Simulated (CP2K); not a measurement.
Consider 2-acetylpyridine at its PBE geometry (Å).

```xyz
16

C    -2.5586    0.8129    0.3939
C    -1.7395   -0.3875   -0.0084
O    -2.2506   -1.4686   -0.3016
C    -0.2397   -0.2276   -0.0483
C     0.5613   -1.3222   -0.4020
C     1.9430   -1.1523   -0.4417
C     2.4723    0.1013   -0.1246
C     1.5918    1.1332    0.2180
N     0.2582    0.9882    0.2581
H    -3.6195    0.5461    0.3883
H    -2.2525    1.1709    1.3867
H    -2.3652    1.6477   -0.2942
H     0.0807   -2.2705   -0.6368
H     2.5983   -1.9793   -0.7155
H     3.5466    0.2822   -0.1427
H     1.9735    2.1254    0.4708
```

Method: CP2K XAS_TDP, all-electron GAPW, PBEh(45%), aug-cc-pVDZ, TDA, no relativity.

**Question.** Predict the bright core excitations at the C K edge.

Leading lines: C1 284.52 eV, C2 281.66 eV, C4 281.45 eV, C5 280.93 eV, C6 281.16 eV and C7 281.09 eV. The leading line of an atom is its first one with 35 % of the strongest within 2.5 eV of its lowest line over the strength cut. 

The first six lines of each atom computed with a strength over 0.0015:

| atom | energy (eV) | states | strength, one atom |
| --- | --- | --- | --- |
| C1 (bonded to C and 3 H) | 283.98 | 1 | 0.0042 |
|  | 284.52 | 1 | 0.0156 |
|  | 284.79 | 1 | 0.0187 |
|  | 285.12 | 2 | 0.0075 |
|  | 285.57 | 1 | 0.0019 |
|  | 285.92 | 1 | 0.0019 |
| C2 (bonded to 2 C and O) | 281.66 | 1 | 0.0628 |
|  | 286.05 | 1 | 0.0041 |
|  | 286.55 | 1 | 0.0082 |
|  | 288.26 | 1 | 0.0024 |
|  | 288.51 | 1 | 0.0023 |
|  | 289.11 | 1 | 0.0020 |
| C4 (bonded to 2 C and N) | 281.45 | 1 | 0.0411 |
|  | 285.10 | 1 | 0.0185 |
|  | 288.18 | 1 | 0.0029 |
|  | 288.37 | 1 | 0.0092 |
|  | 288.57 | 1 | 0.0094 |
|  | 288.65 | 1 | 0.0015 |
| C5 (bonded to 2 C and H) | 280.93 | 1 | 0.0506 |
|  | 282.47 | 1 | 0.0015 |
|  | 284.86 | 1 | 0.0065 |
|  | 285.67 | 1 | 0.0046 |
|  | 286.17 | 1 | 0.0025 |
|  | 286.29 | 1 | 0.0032 |
| C6 (bonded to 2 C and H) | 281.16 | 1 | 0.0536 |
|  | 284.77 | 1 | 0.0120 |
|  | 285.92 | 1 | 0.0026 |
|  | 286.01 | 1 | 0.0046 |
|  | 286.45 | 1 | 0.0017 |
|  | 286.60 | 1 | 0.0015 |
| C7 (bonded to 2 C and H) | 281.09 | 1 | 0.0487 |
|  | 284.53 | 1 | 0.0123 |
|  | 285.58 | 1 | 0.0091 |
|  | 285.82 | 1 | 0.0025 |
|  | 287.23 | 1 | 0.0048 |
|  | 288.26 | 2 | 0.0022 |

Lines are vertical, at one geometry, with no vibrational structure. Without a correction of the core level, line positions, and the gaps between valence and Rydberg lines, follow the share of exact exchange. At this level such K lines come out 3 to 6 eV under measured ones. These values hold no scalar relativity, about 0.1 eV for C 1s. Rydberg lines, and the discretised continuum above threshold, depend on the basis and the box.

Cost of the run (CP2K, core-level spectrum, PBEh(45%), all-electron, C7H7NO, 16 atoms, basis aug-cc-pVDZ): 5.9 min of wall time on 2 threads of Arm Neoverse N1, shared host.

[Banner, clock and machine lines of the logs are left out without a mark of their own.]

[Logs are printed without paths, hosts, clocks, repeated set-up lines and the standing remarks that a program may print on its own settings, such as how far it seeks lower states.]

[Hosts, paths, dates, database ids (printed as entryN), source tags and the programs' standing remarks are cut or masked in the printed files.]
